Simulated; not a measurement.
# I(V) of Au(100) / 3 layers MgO / Au(100), part 2 of 2

Aim: the current through Au(100) / 3 layers MgO / Au(100) against voltage, with the density solved under bias.

unnamed code; plane-wave DFT, PBE+D3(BJ), PAW files; relaxation of a short slab with its lowest layers held; PAW set soft_1 (the session's first sound run).

So far. Step 2 (Relaxing the junction's middle): The largest force component on a free atom ends at 0.018 eV/Å, under the tolerance of 0.03, after 6 steps.

### 3. Under bias

Bulk layers are now laid under and over the relaxed middle, so that the leads repeat exactly. The density is solved on a 7×7 mesh with one point along the slab's normal, since vacuum closes the cell; the transmission takes a finer 18×18 mesh, because tunnelling weighs small parts of the zone. The current is taken at 300 K, and the energy step of 0.036 eV resolves that Fermi function; the density is filled with the wider smearing of 0.1 eV, which the coarser mesh needs. The outer part of each lead acts as a reservoir.

This step: plane-wave DFT, PBE, PAW files; density and current solved under bias between two reservoirs (Landauer), middle relaxed in a short slab, bulk layers laid on; PAW set soft_1.

System of this step: Au(100) / 3 layers MgO / Au(100). The cell holds 31 atoms: 25 Au, 3 O and 3 Mg. Its edges and angles: a = 2.884 Å, b = 2.884 Å, c = 70.503 Å, α = 90.0°, β = 90.0°, γ = 90.0°. It derives from MgO and Au. Regions: left lead, 13 atoms (13 Au); barrier, 6 atoms (3 O and 3 Mg); right lead, 12 atoms (12 Au). Vacuum lies along c.

input.yaml

```yaml
crystal:
  lattice:
    - [2.8837582304, 0.0, 0.0]
    - [0.0, 2.8837582304, 0.0]
    - [0.0, 0.0, 70.503367509]
  atoms:
    - { symbol: Au, position: [0.0, 0.0, 0.0992860376] }
    - { symbol: Au, position: [0.5, 0.5, 0.128208415] }
    - { symbol: Au, position: [0.0, 0.0, 0.1571307923] }
    - { symbol: Au, position: [0.5, 0.5, 0.1860531697] }
    - { symbol: Au, position: [0.0, 0.0, 0.2149755471] }
    - { symbol: Au, position: [0.5, 0.5, 0.2438979244] }
    - { symbol: Au, position: [0.0, 0.0, 0.2728203018] }
    - { symbol: Au, position: [0.5, 0.5, 0.3017426791] }
    - { symbol: Au, position: [0.0, 0.0, 0.3306650565] }
    - { symbol: Au, position: [0.5, 0.5, 0.3595874338] }
    - { symbol: Au, position: [0.0, 0.0, 0.3885098112] }
    - { symbol: Au, position: [0.5, 0.5, 0.4179823679] }
    - { symbol: Au, position: [0.0, 0.0, 0.4472063188] }
    - { symbol: O, position: [0.0, 0.0, 0.484508817] }
    - { symbol: Mg, position: [0.5, 0.5, 0.4837136703] }
    - { symbol: O, position: [0.5, 0.5, 0.514793649] }
    - { symbol: Mg, position: [0.0, 0.0, 0.5147638116] }
    - { symbol: O, position: [0.0, 0.0, 0.5450763432] }
    - { symbol: Mg, position: [0.5, 0.5, 0.5458014703] }
    - { symbol: Au, position: [0.0, 0.0, 0.5822738287] }
    - { symbol: Au, position: [0.5, 0.5, 0.6114901888] }
    - { symbol: Au, position: [0.0, 0.0, 0.6404125662] }
    - { symbol: Au, position: [0.5, 0.5, 0.6693349435] }
    - { symbol: Au, position: [0.0, 0.0, 0.6982573209] }
    - { symbol: Au, position: [0.5, 0.5, 0.7271796982] }
    - { symbol: Au, position: [0.0, 0.0, 0.7561020756] }
    - { symbol: Au, position: [0.5, 0.5, 0.7850244529] }
    - { symbol: Au, position: [0.0, 0.0, 0.8139468303] }
    - { symbol: Au, position: [0.5, 0.5, 0.8428692077] }
    - { symbol: Au, position: [0.0, 0.0, 0.871791585] }
    - { symbol: Au, position: [0.5, 0.5, 0.9007139624] }
kpoints:
  mp_grid: { grid: [7, 7, 1] }
hamiltonian:
  xc: pbe
  pseudopotentials: { kind: paw, paw: { folder: soft_1 } }
scf:
  occupations: { method: fermi_dirac, width: 0.1 }
  max_iter: 80
output:
  current_voltage:
    leads: [[4, 6], [25, 27]]
    bias: [0.25, 0.5, 1.0]
    kmesh: [18, 18]
    de: 0.036
    electrode_ends: [12, 19]
  write_potential: true
  write_density: true
  volumetric_format: npy
  elf: true
```

On the command line:

```console
$ dft run input.yaml --threads 4 --pin off --max-ram 15360MiB --backend cpu --events-out ev --progress --plain --runs-dir out
```

Numbers of over 12 decimals in the logs are rounded to 6 here.

What it wrote:

```text
[...]
Crystal: 31 atoms, lattice volume = 586.310 Å³
Basis set: ecut = 420 eV, 11399 PW (Γ)
Bands: 314, of which v1, the nominal top of the filled ones, is band 262 counted from 1 (261 counted from 0)
Symmetry: 8 space group operations
[...]
k-points: 10 of 49
[...]
SCF iter   1: F=—  HF=-336274.008406 eV  |F-HF|=—  |Δ(HF+E_count)|=         —  Δρ=8.36e-2  dr2=1.07e2  ethr=3.10e-3  ⟨swp⟩=6.3  Hψ=12258  notcnv=0  defer=112
[...]
SCF iter  10: F=-336260.144663 eV  HF=-336260.144663 eV  |F-HF|=9.31e-9  |Δ(HF+E_count)|=   2.82e-8  Δρ=3.51e-6  dr2=6.15e-8  ethr=1.91e-11  ⟨swp⟩=14.4  Hψ=18050  notcnv=0
SCF 1 converged in 10 iterations: F = -336260.144663 eV  dr2 = 6.15e-8
[...]
bias +0 V, iteration  1: dr2 1.21e-1 eV, mean Fermi level 14.9616 eV
bias +0 V, iteration  2: dr2 9.42e-3 eV, mean Fermi level 14.9600 eV
bias +0 V, iteration  3: dr2 3.67e-4 eV, mean Fermi level 14.9604 eV
bias +0 V, iteration  4: dr2 4.92e-5 eV, mean Fermi level 14.9609 eV
bias +0 V, iteration  5: dr2 6.87e-6 eV, mean Fermi level 14.9608 eV
bias +0 V, iteration  6: dr2 3.44e-7 eV, mean Fermi level 14.9608 eV
bias +0 V, iteration  7: dr2 1.88e-8 eV, mean Fermi level 14.9608 eV
bias +0.25 V, iteration  1: dr2 1.32e1 eV, mean Fermi level 14.9625 eV
bias +0.25 V, iteration  2: dr2 2.66e0 eV, mean Fermi level 14.9589 eV
bias +0.25 V, iteration  3: dr2 2.30e-2 eV, mean Fermi level 14.9573 eV
bias +0.25 V, iteration  4: dr2 1.99e-4 eV, mean Fermi level 14.9572 eV
bias +0.25 V, iteration  5: dr2 4.74e-6 eV, mean Fermi level 14.9572 eV
bias +0.25 V, iteration  6: dr2 1.35e-6 eV, mean Fermi level 14.9573 eV
bias +0.25 V, iteration  7: dr2 1.84e-7 eV, mean Fermi level 14.9573 eV
bias +0.25 V, iteration  8: dr2 3.51e-8 eV, mean Fermi level 14.9573 eV
bias +0.5 V, iteration  1: dr2 2.43e-5 eV, mean Fermi level 14.9539 eV
bias +0.5 V, iteration  2: dr2 3.43e-6 eV, mean Fermi level 14.9539 eV
bias +0.5 V, iteration  3: dr2 6.82e-7 eV, mean Fermi level 14.9539 eV
bias +0.5 V, iteration  4: dr2 2.71e-8 eV, mean Fermi level 14.9539 eV
bias +1 V, iteration  1: dr2 4.93e-4 eV, mean Fermi level 14.9470 eV
bias +1 V, iteration  2: dr2 7.65e-5 eV, mean Fermi level 14.9468 eV
bias +1 V, iteration  3: dr2 3.00e-6 eV, mean Fermi level 14.9469 eV
bias +1 V, iteration  4: dr2 2.36e-7 eV, mean Fermi level 14.9468 eV
bias +1 V, iteration  5: dr2 3.81e-8 eV, mean Fermi level 14.9468 eV
transmission: 244 of 2420 steps passed
transmission: 484 of 2420 steps passed
[...]
transmission: 2585 of 2585 steps passed
WARN: The output density's exchange-correlation potential varies sharply where the density is thin. Do not read a vacuum level from v_tot or v_xc, or from such a field of the output density. On a cell that repeats whose density bears no net charge and no dipole along the vacuum's axis use v_es (v_loc + v_h of the components); under efield.dipole_correction with no amplitude use v_es + v_field, which holds any externa [...]
SCF converged after 10 iterations
Free energy (F): -336260.144663 eV
[...]
Internal energy: -336259.945220 eV  (E = F + TS)
E sigma→0 (E₀):  -336260.044941 eV
Entropy (-TS):   -0.199442 eV (-6.434 meV/atom)
Fermi energy:    14.946947 eV
[...]
--- Band table (eV; the first three rows and the last of 10) ---
  k-point 0: bands = [... 258 lower, 13.1991, 13.2041, 13.2060, 13.2060, 13.2293, 13.2293, 13.3090, 13.3090, ... 48 higher]
  k-point 1: bands = [... 258 lower, 13.1385, 13.1501, 13.1854, 13.1973, 13.2915, 13.2971, 13.4076, 13.6333, ... 48 higher]
  k-point 2: bands = [... 258 lower, 13.0775, 13.1883, 13.1936, 13.2695, 13.6299, 13.9718, 14.4862, 14.8308, ... 48 higher]
  k-point 9: bands = [... 258 lower, 17.0640, 17.3501, 17.5341, 17.5716, 17.6016, 17.9116, 18.1340, 18.1910, ... 48 higher]
--- Current–voltage curve ---
  leads      : [4, 6] from 7.00 to 27.39 and [25, 27] from 43.11 to 63.50 Å, reservoirs outside 19.98 and 50.53
  electrodes : end at 31.53 and 41.05 Å
  density    : 346 bands, filled at a thermal energy of 1.000e-1 eV; current at 300 K
  bias (V)   current (A)   every other point   every other energy   edges, levels   drop (V)   electrons moved   misfit (meV)   iterations
        +0      0.0000e0            0.0000e0             0.0000e0        0.0000e0     +0.000            0.00e0           70.6   7
     +0.25     1.3171e-7           1.2994e-7            1.3171e-7      1.4145e-13     +0.247           1.42e-3           69.7   8
      +0.5     2.6556e-7           2.6168e-7            2.6556e-7      6.2998e-14     +0.495           2.84e-3           69.0   4
        +1     5.4896e-7           5.2923e-7            5.4896e-7      5.8964e-13     +0.989           5.70e-3           68.7   5
  At 0 V the conductance is 5.2655e-7 S, 6.3317e12 S/m².
```

The job ended after 16 min (4 threads of Arm Neoverse V1, shared host; peak memory 5 GiB).

The column dr2 measures how far the density is from self-consistency, as an energy; F and HF (Harris–Foulkes) agree once it is small.

This run has no spin polarisation although its electron count is odd.

Numbers from this step:

```yaml
free_energy: -336260.1447 eV
energy_at_zero_smearing: -336260.0449 eV
fermi_energy: 14.95 eV
conductance_at_0_v: 6.33e12 S/m²
conductance_at_0_v_per_cell: 0.006796 G₀
current_at_0p25_v: 1.32e-7 A
voltage_drop_at_0p25_v: 0.2472 V
current_at_0p5_v: 2.66e-7 A
voltage_drop_at_0p5_v: 0.4947 V
current_at_1_v: 5.49e-7 A
voltage_drop_at_1_v: 0.9887 V
cell_area: 8.316 Å²
i_v_at_the_lowest_positive_bias_per_cell: 0.006800 G₀
```

Cell area 8.316 Å². Table of current through one cell, I by bias:

```csv
bias (V),"current through one cell, I (μA)"
0.000,0
0.250,0.132
0.500,0.266
1.000,0.549
```

Curves for up to five of the biases; the window between the two Fermi levels is ±V/2. Transmission per spin, zone mean against energy, zero at the mean Fermi level; read off at these points:

```csv
energy (eV),0 V,0.25 V,0.5 V,1 V
-0.792,-,-,-,0.00959
-0.720,-,-,-,0.00928
-0.648,-,-,-,0.00895
-0.540,-,-,0.00840,0.00841
-0.468,-,-,0.00809,0.00836
-0.396,-,0.00780,0.00781,0.00791
-0.324,-,0.00754,0.00756,0.00763
-0.252,0.00732,0.00732,0.00735,0.00742
-0.144,0.00705,0.00705,0.00706,0.00714
-0.072,0.00690,0.00690,0.00691,0.00700
0.000,0.00679,0.00678,0.00679,0.00688
0.072,0.00672,0.00669,0.00670,0.00678
0.144,0.00668,0.00662,0.00664,0.00671
0.252,0.00659,0.00656,0.00659,0.00665
0.324,-,0.00658,0.00660,0.00664
0.396,-,0.00662,0.00663,0.00663
0.468,-,-,0.00670,0.00642
0.540,-,-,0.00679,0.00650
0.648,-,-,-,0.00667
0.720,-,-,-,0.00668
0.792,-,-,-,0.00529
```

Table of open channels of the leads at 0 V, zone mean by energy, zero at the Fermi level:

```csv
energy (eV),channels left,channels right
-0.288,0.892,0.880
-0.252,0.892,0.892
-0.216,0.892,0.904
-0.180,0.904,0.904
-0.144,0.917,0.917
-0.108,0.929,0.929
-0.072,0.929,0.929
-0.036,0.929,0.929
0.000,0.941,0.941
0.036,0.966,0.966
0.072,0.966,0.966
0.108,0.966,0.941
0.144,0.966,0.966
0.180,0.978,0.978
0.216,0.991,0.991
0.252,0.978,0.966
0.288,0.966,0.966
```

Hartree potential energy less that at 0 V, planar mean against z:

```csv
z (Å),0.25 V (eV),0.5 V (eV),1 V (eV)
0.0,-0.00486,-0.00995,-0.0214
2.5,0.0521,0.104,0.206
5.0,0.107,0.214,0.426
7.5,0.120,0.241,0.482
10.0,0.121,0.242,0.484
12.5,0.121,0.242,0.484
15.0,0.121,0.242,0.484
17.5,0.120,0.241,0.481
20.0,0.120,0.241,0.481
22.5,0.121,0.242,0.484
25.0,0.121,0.242,0.483
27.5,0.121,0.242,0.484
30.0,0.118,0.237,0.474
32.5,0.112,0.225,0.451
35.0,0.0482,0.0958,0.190
37.5,-0.0516,-0.104,-0.206
40.0,-0.117,-0.235,-0.462
42.5,-0.125,-0.251,-0.498
45.0,-0.128,-0.256,-0.510
47.5,-0.127,-0.255,-0.509
50.0,-0.126,-0.253,-0.506
52.5,-0.126,-0.252,-0.504
55.0,-0.128,-0.256,-0.511
57.5,-0.129,-0.259,-0.518
60.0,-0.128,-0.258,-0.515
62.5,-0.128,-0.256,-0.510
65.0,-0.123,-0.245,-0.491
67.5,-0.0731,-0.146,-0.294
70.0,-0.0163,-0.0329,-0.0672
```

ELF in the ca plane at fractional y = 0.000, with atoms of Au and O and Mg within 0.2 Å of it. It is the smooth field of the valence electrons, not physical close to the nuclei.

Ten even steps from '0' (0.04) to '9' (0.81), each cell a mean:
```
75316978960323129978831468764210124578642111
54214999840021016999721355543211112455532111
33211466410000002566311233322111112233322111
22100111000000000111001222221122222222222222
32101233200000001233101223222122222222222222
43213798620000004898511345432111112345422111
65215999950233118999821456653211123566542111
86316956960312229847931469864210124689652101
```
Columns run along c (16.0 Å, from fractional 0.45 to 0.68 of the cell), rows up along a (2.9 Å). Atoms in or near the plane, at fractional coordinates: O at (0.48, 0.00), Mg at (0.51, 0.00), O at (0.55, 0.00), Au at (0.58, 0.00), Au at (0.64, 0.00).

Electrostatic potential energy in the ca plane at fractional y = 0.000, with atoms of Au and O and Mg within 0.2 Å of it. With pseudopotentials it is smooth inside the atoms' cores, unlike the true potential.

Ten even steps from '0' (-34 eV) to '9' (18 eV), each cell a mean:
```
02799512697100488312799510017999996200059999
26899866998634799867999742258999998521379999
78999999999888999999999987789999999876899999
99999999999999999999999999999999999999999999
89999999999999999999999998899999999988999999
47999988999767899989999864469999999644689999
04899633798301589534899620037999997300169999
02799401597000388201699400016999996100048999
```
Columns run along c (16.0 Å, from fractional 0.45 to 0.68 of the cell; values clipped at the 3rd and 97th percentile), rows up along a (2.9 Å). Atoms in or near the plane, at fractional coordinates: O at (0.48, 0.00), Mg at (0.51, 0.00), O at (0.55, 0.00), Au at (0.58, 0.00), Au at (0.64, 0.00).

Valence density in the ca plane at fractional y = 0.000, with atoms of Au and O and Mg within 0.2 Å of it. It is the smooth field of the valence electrons, not physical close to the nuclei.

Ten steps, logarithmic in the rise over the least value, from '0' (0 e/Å³) to '9' (21 e/Å³), each cell a mean:
```
00002578752000014788631146752158951257642136
00001366631000012566420124431014410134421024
11111133311011101233210011110000000011110012
11110111110111100111100000000000000000000001
11110122210111101122100001100000000001100001
00001245421000012355310013320001100023310013
00002477742000013677631135642037730246531125
00002689862000014788731247752169961257742137
```
Columns run along c (16.0 Å, from fractional 0.35 to 0.58 of the cell), rows up along a (2.9 Å). Atoms in or near the plane, at fractional coordinates: Au at (0.39, 0.00), Au at (0.45, 0.00), O at (0.48, 0.00), Mg at (0.51, 0.00), O at (0.55, 0.00).

The biased cycles converged, and the potential of a lead differs from one period to the next by at most 71 meV, more than the few hundredths of an eV wanted.

By hand: at 1 V the transmission averages 0.00707 per spin between −V/2 and V/2, so I ≈ G0 T V = 7.748×10⁻⁵ S × 0.00707 × 1 V = 5.5e-7 A, against 5.5e-7 A from the program's sum.

### 4. Slope of the curve

This step: plane-wave DFT, PBE, PAW files; density and current solved under bias between two reservoirs (Landauer), differences of the sweep; PAW set soft_1.

Table of dI/dV by differences by bias:

```csv
bias (V),dI/dV by differences (G0 a cell)
0.125,0.00680
0.375,0.00691
0.750,0.00732
```

### 5. Results

```yaml
conductance_at_0_v: 6.3e12 S/m²
current_density_at_0p25_v: 1.58e12 A/m²
current_density_at_0p5_v: 3.19e12 A/m²
current_density_at_1_v: 6.60e12 A/m²
voltage_drop_at_1_v: 0.989 V
```

**Reading.** The junction passes 6.6e12 A/m² at 1 V and has a conductance of 6.3e12 S/m² at 0 V. With 0.0068 G0 per surface cell the junction is in the tunnelling regime. 98.9 % of the bias falls between the cuts in the two leads at 1 V, the rest at the reservoirs. I/V changes by a factor of 1.0 from 0.25 to 1 V: the curve is close to ohmic. The leads' potential fails to repeat by up to 71 meV, more than the few hundredths of an eV wanted. On every other k-point the current differs by up to 3.6 % (at 1 V), a sign, though no proof, that the mesh serves. A semilocal functional makes the barrier's gap too small, which is expected to leave the current too high. Spin-orbit coupling is left out, which matters for Au. The MgO is strained by -3.2 % in plane.

[Logs are printed without paths, hosts, clocks, repeated set-up lines and the standing remarks that a program may print on its own settings, such as how far it seeks lower states.]

[Hosts, paths, dates, database ids (printed as entryN), source tags and the programs' standing remarks are cut or masked in the printed files.]
